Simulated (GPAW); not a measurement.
# Core-hole calculation of the O K edge in AgO (I4_1/a)

What does one-electron theory with a core hole give for the O K edge of AgO (I4_1/a)?

Method: X-ray absorption from dipole matrix elements to empty bands, plane-wave PAW LDA, in GPAW 26.7.0.

### 1. The structure

Symmetry: I4_1/a, No. 88, tetragonal system. Conventional cell: a = 6.833 Å, b = 6.833 Å, c = 9.122 Å, α = 90.00°, β = 90.00°, γ = 90.00°. Ag has 2 O at 2.17 Å nearest. Ag has 4 O at 2.02 Å nearest. Nearest to O lie 3 Ag at 2.02 to 2.17 Å. Farther neighbours and most contacts between anions are not listed.

### 2. The field without a hole

A plain self-consistent run shows whether there is a gap, which decides the set-up of the core-hole run.

scf.py reads:

```python
import numpy as np
from ase import Atoms
from ase.parallel import parprint, paropen
from gpaw import GPAW, PW, FermiDirac, Mixer, MixerDif, setup_paths
from gpaw.test import gen
setup_paths.insert(0, '.')
gen('O', name='nch1s', xcname='LDA', corehole=(1, 0, 0), write_xml=True)
from gpaw.mpi import world
world.barrier()

atoms = Atoms('Ag8O8',
    cell=[[-3.4165, 3.4165, 4.561],
     [3.4165, -3.4165, 4.561],
     [3.4165, 3.4165, -4.561]],
    scaled_positions=[[0.375, 0.125, 0.75],
     [0.375, 0.625, 0.75],
     [0.375, 0.625, 0.25],
     [0.875, 0.625, 0.25],
     [0.875, 0.625, 0.75],
     [0.875, 0.125, 0.75],
     [0.875, 0.125, 0.25],
     [0.375, 0.125, 0.25],
     [0.742, 0.3992, 0.8168],
     [0.6752, 0.992, 0.8428],
     [0.5824, 0.9252, 0.1832],
     [0.1492, 0.8324, 0.1572],
     [0.008, 0.8508, 0.6832],
     [0.0748, 0.258, 0.6572],
     [0.1676, 0.3248, 0.3168],
     [0.6008, 0.4176, 0.3428]],
    pbc=True)
atoms.calc = calc = GPAW(legacy_gpaw=True, mode=PW(500), xc='LDA', setups={8: 'nch1s'},
    kpts={'size': (3, 3, 3), 'gamma': True}, occupations=FermiDirac(0.05),
    charge=0, mixer=Mixer(0.1, 5, 50), maxiter=150,
    convergence={'density': 0.0001}, txt='scf.txt')
energy = atoms.get_potential_energy() + calc.get_reference_energy()
ef = calc.get_fermi_level()
out = dict(energy=energy, fermi=ef, forces=atoms.get_forces().tolist())
parprint(f'all-electron energy {energy:.4f} eV, Fermi level {ef:.4f} eV')
ev = np.array([[calc.get_eigenvalues(k, s) for k in range(len(calc.get_ibz_k_points()))] for s in range(calc.get_number_of_spins())])
out['homo'], out['lumo'], out['counts'] = ev[ev < ef].max(), ev[ev > ef].min(), sorted(set((ev < ef).sum((0, 2)).tolist()))
out['filled'] = (ev[:, 0] < ef).sum(1).tolist()
import json
with paropen('out.json', 'w') as f:
    json.dump(out, f)
```

On the command line:

```sh
$ OMP_NUM_THREADS=1 mpirun -n 4 gpaw python scf.py
```

Numbers of over 12 decimals in the logs are rounded to 6 here.

Log:

```text
Input parameters:
  convergence: {density: 0.0001}
  kpts: {gamma: True,
         size: (3, 3, 3)}
  maxiter: 150
  mixer: {backend: pulay,
          beta: 0.1,
          method: separate,
          nmaxold: 5,
          weight: 50}
  mode: {ecut: 500.0,
         name: pw}
  occupations: {fixmagmom: False,
                name: fermi-dirac,
                width: 0.05}
  setups: {8: nch1s}

Initialize ...

[... PAW data sets ...]

Reference energy: -1171939.522575  # eV

Spin-paired calculation

[... convergence settings ...]
Symmetries present (total): 1
  [... symmetry matrices ...]

27 k-points: 3 x 3 x 3 Monkhorst-Pack grid
14 k-points in the irreducible part of the Brillouin zone
       k-points in crystal coordinates                weights
   0:     0.00000000    0.00000000    0.00000000          1/27
   1:     0.00000000    0.00000000    0.33333333          2/27
   2:     0.00000000    0.33333333   -0.33333333          2/27
   3:     0.00000000    0.33333333    0.00000000          2/27
   4:     0.00000000    0.33333333    0.33333333          2/27
   5:     0.33333333   -0.33333333   -0.33333333          2/27
   6:     0.33333333   -0.33333333    0.00000000          2/27
   7:     0.33333333   -0.33333333    0.33333333          2/27
   8:     0.33333333    0.00000000   -0.33333333          2/27
   9:     0.33333333    0.00000000    0.00000000          2/27
          ...
  13:     0.33333333    0.33333333    0.33333333          2/27

Wave functions: Plane wave expansion
  Cutoff energy: 500.000 eV
  Number of coefficients (min, max): 5404, 5440
  Pulay-stress correction: 0.000000 eV/Ang^3 (de/decut=0.000000)
  Using FFTW library
  Wavefunction extrapolation:
    Improved wavefunction reuse through dual PAW basis

Occupation numbers: Fermi-Dirac:
  width: 0.0500  # eV

Eigensolver
   Davidson(niter=2)

Densities:
  Coarse grid: 35*35*35 grid
  Fine grid: 70*70*70 grid
  Total Charge: 0.000000

Density mixing:
  Method: separate
  Backend: pulay
  Linear mixing parameter: 0.1
  old densities: 5
  Width of damping distribution: 1.1
  Damping of long wavelength oscillations: 50

[... Hamiltonian set-up ...]
Number of atoms: 16
Number of atomic orbitals: 128
Number of bands in calculation: 115
Number of valence electrons: 184
Bands to converge: occupied

... initialized

Initializing position-dependent things.

Density initialized from atomic densities
Creating initial wave functions:
  115 bands from LCAO basis set

              Ag
                 O
           Ag      Ag
               O        O
                AAgO
                   O
              Ag      Ag
                 O
                   Ag    O
                     O

Atomic positions and initial magnetic moments

Positions:
   0 Ag     1.708250    3.416500   -1.140250    ( 0.0000,  0.0000,  0.0000)
   1 Ag     3.416500    1.708250    1.140250    ( 0.0000,  0.0000,  0.0000)
   2 Ag     1.708250    0.000000    3.420750    ( 0.0000,  0.0000,  0.0000)
   3 Ag    -0.000000    1.708250    5.701250    ( 0.0000,  0.0000,  0.0000)
   4 Ag     1.708250    3.416500    3.420750    ( 0.0000,  0.0000,  0.0000)
   5 Ag    -0.000000    5.124750    1.140250    ( 0.0000,  0.0000,  0.0000)
   6 Ag    -1.708250    3.416500    3.420750    ( 0.0000,  0.0000,  0.0000)
[...]
13 O      2.871227    1.619421   -1.479588    ( 0.0000,  0.0000,  0.0000)
  14 O      1.619421    0.545273    0.800912    ( 0.0000,  0.0000,  0.0000)
  15 O      0.545273    1.797079    3.081412    ( 0.0000,  0.0000,  0.0000)

Unit cell:
           periodic     x           y           z      points  spacing
  1. axis:    yes   -3.416500    3.416500    4.561000    35     0.1563
  2. axis:    yes    3.416500   -3.416500    4.561000    35     0.1563
  3. axis:    yes    3.416500    3.416500   -4.561000    35     0.1380

  Lengths:   6.644371   6.644371   6.644371
  Angles:  118.112721 118.112721  93.301178

Effective grid spacing dv^(1/3) = 0.1706

iter:   1   -94.013376
iter:   2   -82.776769   -1.39  -1.27
iter:   3   -77.420985   -1.30  -1.41
iter:   4   -77.131773   -2.55  -1.68
iter:   5   -76.963157   -2.53  -1.83
iter:   6   -76.770302   -2.99  -2.55
iter:   7   -76.766822   -4.11  -2.83
iter:   8   -76.768617c  -4.63  -2.94
iter:   9   -76.765186c  -4.66  -3.03
iter:  10   -76.765063c  -5.63  -3.43
iter:  11   -76.765132c  -5.98  -3.75
iter:  12   -76.765070c  -6.96  -4.11c
iter:  13   -76.765035c  -6.89  -4.23c
iter:  14   -76.765037c  -8.19c -4.45c

Converged after 14 iterations.

Dipole moment: (-16.266896, 16.266900, -0.000002) |e|*Ang

Energy contributions relative to reference atoms: (reference = -1171939.522575)

Kinetic:        +16.321270
Potential:      -25.174265
External:        +0.000000
XC:             -68.297940
Entropy (-ST):   -0.007160
Local:           +0.389477
SIC:             +0.000000
--------------------------
Free energy:    -76.768617
Extrapolated:   -76.765037

Showing only first 2 kpts
 Kpt  Band  Eigenvalues  Occupancy
  0    90      5.34849    1.79011
  0    91      5.34850    1.79005
  0    92      6.29601    0.00000
  0    93      6.54042    0.00000

  1    90      4.69324    2.00000
  1    91      4.93428    1.99994
  1    92      6.05303    0.00001
  1    93      6.19849    0.00000

Fermi level: 5.45566

Gap: 0.221 eV
Transition (v -> c):
  (s=0, k=0, n=91, [0.00, 0.00, 0.00]) -> (s=0, k=11, n=92, [0.33, 0.33, -0.33])
Direct/indirect transitions are different
Direct gap: 0.712 eV
Transition at: (s=0, k=11, n=91, [0.33, 0.33, -0.33])

Forces in eV/Ang:
  0 Ag    0.00000   -0.00000   -0.00000
  1 Ag    0.00000   -0.00000   -0.00000
  2 Ag    0.00000   -0.00000   -0.00000
  3 Ag    0.00000    0.00000    0.00000
  4 Ag   -0.00000   -0.00000   -0.00000
  5 Ag    0.00000   -0.00000    0.00000
  6 Ag    0.00000    0.00000    0.00000
[...]
13 O    -0.38785    0.30075    0.00282
 14 O     0.30085    0.38793    0.00265
 15 O     0.38790   -0.30092    0.00271
Scalar-relativistic atomic LDA calculation for O (Oxygen, Z=8)
Core hole in 1s state (1s occupation: 2.0)
300 radial gridpoints.
|------------------------------------------------|
|------------------------------------------------|
[... the atom generator's iteration count ...]

Energy contributions:
-------------------------
Kinetic:      +74.266897
XC:            -7.772280
Potential:   -141.018865
-------------------------
Total:        -74.524248

state      eigenvalue         ekin         rmax
-----------------------------------------------
1s^2.0 :   -18.772897    28.821965        0.130
2s^2.0 :    -0.872866     3.204810        0.874
2p^4.0 :    -0.337925     2.553337        0.813
-----------------------------------------------
(units: Bohr and Hartree)

Generating PAW setup
Kinetic energy of the core from tauc = 57.689706
Cutoffs:
rc(s)=1.300
rc(p)=1.130
rc(d)=1.170
rc(vbar)=1.300
rc(comp)=1.260
rc(nct)=1.300

Kinetic energy of the core states: 57.643930
Charge: 0.0
Core electrons: 2.0
Valence electrons: 6.0
Pseudo-core charge: 0.000776
Shape function alpha=6.299
Pseudo-electron charge 5.666261
state    eigenvalue         norm
--------------------------------
2s(2) :    -0.872866     1.079797
*s    :     0.127134
2p(4) :    -0.337925     0.876472
*p    :     0.662075
*d    :     0.000000
--------------------------------

Diagonalizing with gridspacing h=0.050

state   all-electron     PAW
-------------------------------
2s:      -0.872866    -0.873954
2p:      -0.337925    -0.341740
*d:                    0.050276
*f:                    0.077289
-------------------------------
all-electron energy -1172016.2876 eV, Fermi level 5.4557 eV
```

Wall time 48 s (4 MPI ranks of Intel Xeon 6975P-C (Granite Rapids), shared host); peak memory 0.38 GiB; 3.2 min of CPU time.

The mesh shows a gap of only 0.22 eV, so the system is treated as a metal and the core electron is put at the Fermi level (neutral cell).

### 3. Cell without a hole, the energy reference

The photon energy needs a difference of total energies, so the cell and mesh of the coming hole run are first run without a hole.

Edit scf.py of step 2 so:

```diff
@@ -32,3 +32,3 @@
 atoms.calc = calc = GPAW(legacy_gpaw=True, mode=PW(500), xc='LDA', setups={8: 'nch1s'},
-    kpts={'size': (3, 3, 3), 'gamma': True}, occupations=FermiDirac(0.05),
+    kpts={'size': (4, 4, 4), 'gamma': True}, occupations=FermiDirac(0.1),
     charge=0, mixer=Mixer(0.1, 5, 50), maxiter=150,
```

Log:

```text
Input parameters:
  convergence: {density: 0.0001}
  kpts: {gamma: True,
         size: (4, 4, 4)}
  maxiter: 150
  mixer: {backend: pulay,
          beta: 0.1,
          method: separate,
          nmaxold: 5,
          weight: 50}
  mode: {ecut: 500.0,
         name: pw}
  occupations: {fixmagmom: False,
                name: fermi-dirac,
                width: 0.1}
  setups: {8: nch1s}

Initialize ...

[...]
2s(2) :    -0.872866     1.079797
*s    :     0.127134
2p(4) :    -0.337925     0.876472
*p    :     0.662075
*d    :     0.000000
--------------------------------

Diagonalizing with gridspacing h=0.050

state   all-electron     PAW
-------------------------------
2s:      -0.872866    -0.873954
2p:      -0.337925    -0.341740
*d:                    0.050276
*f:                    0.077289
-------------------------------
all-electron energy -1172016.2596 eV, Fermi level 5.4008 eV
[key lines of the parts left out:]
Converged after 12 iterations.
Dipole moment: (-16.261700, 16.261703, -0.000001) |e|*Ang
Free energy:    -76.771430
Fermi level: 5.40077
```

The job ended after 91 s (4 MPI ranks; peak memory 0.47 GiB; 6 min of CPU time).

Reference energy: -1172016.260 eV with the cores included.

[end of part 1 of 2]

[Banner, clock and machine lines of the logs are left out without a mark of their own.]

[Logs are printed without paths, hosts, clocks, repeated set-up lines and the standing remarks that a program may print on its own settings, such as how far it seeks lower states.]

[Hosts, paths, dates, database ids (printed as entryN), source tags and the programs' standing remarks are cut or masked in the printed files.]

[Lists of maxima count a maximum above −3 eV only where it reaches 4 % of the highest in the window and stands out from its surroundings by 2 % of it (1.5 % where it reaches 55 %); shoulders and weaker maxima are passed over, and of the rest the first, up to two pre-edge ones and the few strongest are named.]
